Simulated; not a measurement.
# Rh(100) / 2 × (2 Cu(100), 2 Rh(100)) / Rh(100): do interface resistances add?, part 2 of 2

Do coherent reflections add up in Rh(100) / 2 × (2 Cu(100), 2 Rh(100)) / Rh(100)?

unnamed code; plane-wave DFT, PBE, PAW files; ballistic transport by layer matching (Landauer), zero bias.

So far. Step 4 (With 4 films, bilayers 4): The conductance of the junction is 5.2e14 S/m², 3.2 % under the 5.4e14 S/m² of the last finished run, within the error estimates, leads' steps apart, of 7.8 and 8.7 %. The estimate from the leads' steps, 13 %, is larger still.

## 5. With 5 films, bilayers 5

The stack now holds 5 films; the k-mesh follows the cell, and the energies span -0.27 to 0.27 eV.

System of this step: Rh(100) / 5 × (2 Cu(100), 2 Rh(100)) / Rh(100). The cell holds 26 atoms: 16 Rh and 10 Cu. Its edges and angles: a = 2.689 Å, b = 2.689 Å, c = 46.756 Å, α = 90.0°, β = 90.0°, γ = 90.0°. It derives from Rh and Cu. Regions: lead, 8 atoms (8 Rh); films, 18 atoms (10 Cu and 8 Rh). The structure is stacked along c, and the current runs across the ab planes.

The input, input.yaml:

```yaml
crystal:
  lattice:
    - [2.6891977995, 0.0, 0.0]
    - [0.0, 2.6891977995, 0.0]
    - [0.0, 0.0, 46.7555075913]
  atoms:
    - { symbol: Rh, position: [0.0, 0.0, 0.0203350375] }
    - { symbol: Rh, position: [0.5, 0.5, 0.0610051125] }
    - { symbol: Rh, position: [0.0, 0.0, 0.1016751875] }
    - { symbol: Rh, position: [0.5, 0.5, 0.1423452625] }
    - { symbol: Cu, position: [0.0, 0.0, 0.18014424] }
    - { symbol: Cu, position: [0.5, 0.5, 0.21507212] }
    - { symbol: Rh, position: [0.0, 0.0, 0.2528710975] }
    - { symbol: Rh, position: [0.5, 0.5, 0.2935411725] }
[... 14 atom lines left out ...]
    - { symbol: Rh, position: [0.0, 0.0, 0.8576547375] }
    - { symbol: Rh, position: [0.5, 0.5, 0.8983248125] }
    - { symbol: Rh, position: [0.0, 0.0, 0.9389948875] }
    - { symbol: Rh, position: [0.5, 0.5, 0.9796649625] }
kpoints:
  mp_grid: { grid: [14, 14, 1] }
hamiltonian:
  xc: pbe
scf:
  occupations: { method: fermi_dirac, width: 0.1 }
output:
  transmission:
    leads: [[0, 1]]
    kmesh: [28, 28]
    e_range: [-0.27, 0.27]
    de: 0.036
  write_potential: true
  write_density: true
  volumetric_format: npy
```

Started as:

```bash
$ dft run input.yaml --threads 4 --pin off --max-ram 8192MiB --backend cpu --events-out ev --progress --plain --runs-dir out
```

Elapsed: 3.7 min, on 4 threads of Arm Neoverse V2, shared host; peak memory 3.4 GiB; 13 min of CPU time.

This step gave:

```yaml
free_energy: -168697.4068 eV
energy_at_zero_smearing: -168696.9177 eV
fermi_energy: 20.28 eV
step_of_the_lead_s_potential: 7.6 meV
conductance_of_the_junction: 5.07e14 S/m²
junction_conductance_per_cell: 0.4729 G₀
estimated_errors_of_the_junction_s_conductance: 0.6, 2, 8.5, 14.5, 1.9 % (energy step, band edges, k-mesh, leads' steps, distance from neutral)
area_resistance_that_the_stack_adds_contact_term_taken_off_spin_by_spin: 1.552 fΩ m²
```

Per spin. Table of transmission, zone mean by energy, zero at the Fermi level:

```csv
energy (eV),"transmission, zone mean"
-0.270,0.306
-0.234,0.325
-0.198,0.296
-0.162,0.310
-0.126,0.349
-0.090,0.410
-0.054,0.448
-0.018,0.464
0.018,0.474
0.054,0.513
0.090,0.530
0.126,0.504
0.162,0.499
0.198,0.479
0.234,0.480
0.270,0.543
```

The conductance of the junction is 5.1e14 S/m², 2.8 % under the 5.2e14 S/m² of the last finished run, within the error estimates, leads' steps apart, of 8.7 and 8.5 %. The estimate from the leads' steps, 14 %, is larger still.

## 6. All levels side by side

Times are for 4 threads of Arm Neoverse V2, shared host. The series side by side:

```csv
no.,bilayers,"area resistance that the stack adds (contact term taken off, spin by spin) (fΩ m²)",conductance of the junction (S/m²),time,memory (GiB)
1,2,1.243,6.01e14,2.9 min,1.2
2,3,1.436,5.38e14,2.1 min,1.8
3,4,1.498,5.21e14,2.7 min,2.5
4,5,1.552,5.07e14,3.7 min,3.4
```

## 7. With 3 films

A repeat with a changed input, to see how far the result depends on it.

This step: plane-wave DFT, PBE, PAW files; ballistic transport by layer matching (Landauer), zero bias; changed: output.transmission.e_range = [-0.1, 0.1], output.transmission.de = 0.05, output.transmission.kmesh = [7, 7].

System of this step: Rh(100) / 3 × (2 Cu(100), 2 Rh(100)) / Rh(100). The cell holds 18 atoms: 12 Rh and 6 Cu. Its edges and angles: a = 2.689 Å, b = 2.689 Å, c = 32.617 Å, α = 90.0°, β = 90.0°, γ = 90.0°. It derives from Rh and Cu. Regions: lead, 8 atoms (8 Rh); films, 10 atoms (6 Cu and 4 Rh). The structure is stacked along c, and the current runs across the ab planes.

The input, input.yaml:

```yaml
crystal:
  lattice:
    - [2.6891977995, 0.0, 0.0]
    - [0.0, 2.6891977995, 0.0]
    - [0.0, 0.0, 32.6170245548]
  atoms:
    - { symbol: Rh, position: [0.0, 0.0, 0.0291496546] }
    - { symbol: Rh, position: [0.5, 0.5, 0.0874489638] }
    - { symbol: Rh, position: [0.0, 0.0, 0.145748273] }
    - { symbol: Rh, position: [0.5, 0.5, 0.2040475822] }
    - { symbol: Cu, position: [0.0, 0.0, 0.258231261] }
    - { symbol: Cu, position: [0.5, 0.5, 0.3082993092] }
    - { symbol: Rh, position: [0.0, 0.0, 0.3624829879] }
    - { symbol: Rh, position: [0.5, 0.5, 0.4207822971] }
    - { symbol: Cu, position: [0.0, 0.0, 0.4749659759] }
    - { symbol: Cu, position: [0.5, 0.5, 0.5250340241] }
    - { symbol: Rh, position: [0.0, 0.0, 0.5792177029] }
    - { symbol: Rh, position: [0.5, 0.5, 0.6375170121] }
    - { symbol: Cu, position: [0.0, 0.0, 0.6917006908] }
    - { symbol: Cu, position: [0.5, 0.5, 0.741768739] }
    - { symbol: Rh, position: [0.0, 0.0, 0.7959524178] }
    - { symbol: Rh, position: [0.5, 0.5, 0.854251727] }
    - { symbol: Rh, position: [0.0, 0.0, 0.9125510362] }
    - { symbol: Rh, position: [0.5, 0.5, 0.9708503454] }
kpoints:
  mp_grid: { grid: [14, 14, 1] }
hamiltonian:
  xc: pbe
scf:
  occupations: { method: fermi_dirac, width: 0.1 }
output:
  transmission: { leads: [[0, 1]], kmesh: [7, 7], e_range: [-0.1, 0.1], de: 0.05 }
  write_potential: true
  write_density: true
  volumetric_format: npy
```

It took 31 s on 4 threads; peak memory 1.8 GiB; 2 min of CPU time.

Residual by cycle:

cycle, log10 residual and a bar from the least value:
```
        1        1.4 ##############################
        2        0.9 ############################
        3        0.1 ##########################
        4       -1.1 ######################
        5       -1.8 ###################
        6       -4.1 ############
        7       -4.1 ############
        8       -4.9 #########
        9       -6.1 #####
       10       -7.0 ##
       11       -7.7
```

The run finished with changed settings (output.transmission.e_range = [-0.1, 0.1], output.transmission.de = 0.05 and output.transmission.kmesh = [7, 7]); it serves as a test.

## 8. What came out

```json
{
 "area resistance, 2 films": "1.24 fΩ m²",
 "area resistance, 3 films": "1.44 fΩ m²",
 "area resistance, 4 films": "1.50 fΩ m²",
 "area resistance, 5 films": "1.55 fΩ m²"
}
```

In words: The stack adds 1.2 fΩ m² with 2 films and 1.6 fΩ m² with 5. From 3 films on no step exceeds the two runs' error estimates together, so further interfaces add little that these runs resolve. Atoms sit on ideal sites and aren't relaxed. The program's error estimate for the conductance, leads' steps apart, is near 8.7 %. The program's estimate of the error from the leads' steps alone runs to 27 %, although the steps are small; only longer leads would test it. Cu(100) is stretched by 5.2 % in plane to fit Rh(100), at its own atomic volume.

[Logs are printed without paths, hosts, clocks, repeated set-up lines and the standing remarks that a program may print on its own settings, such as how far it seeks lower states.]

[Hosts, paths, dates, database ids (printed as entryN), source tags and the programs' standing remarks are cut or masked in the printed files.]
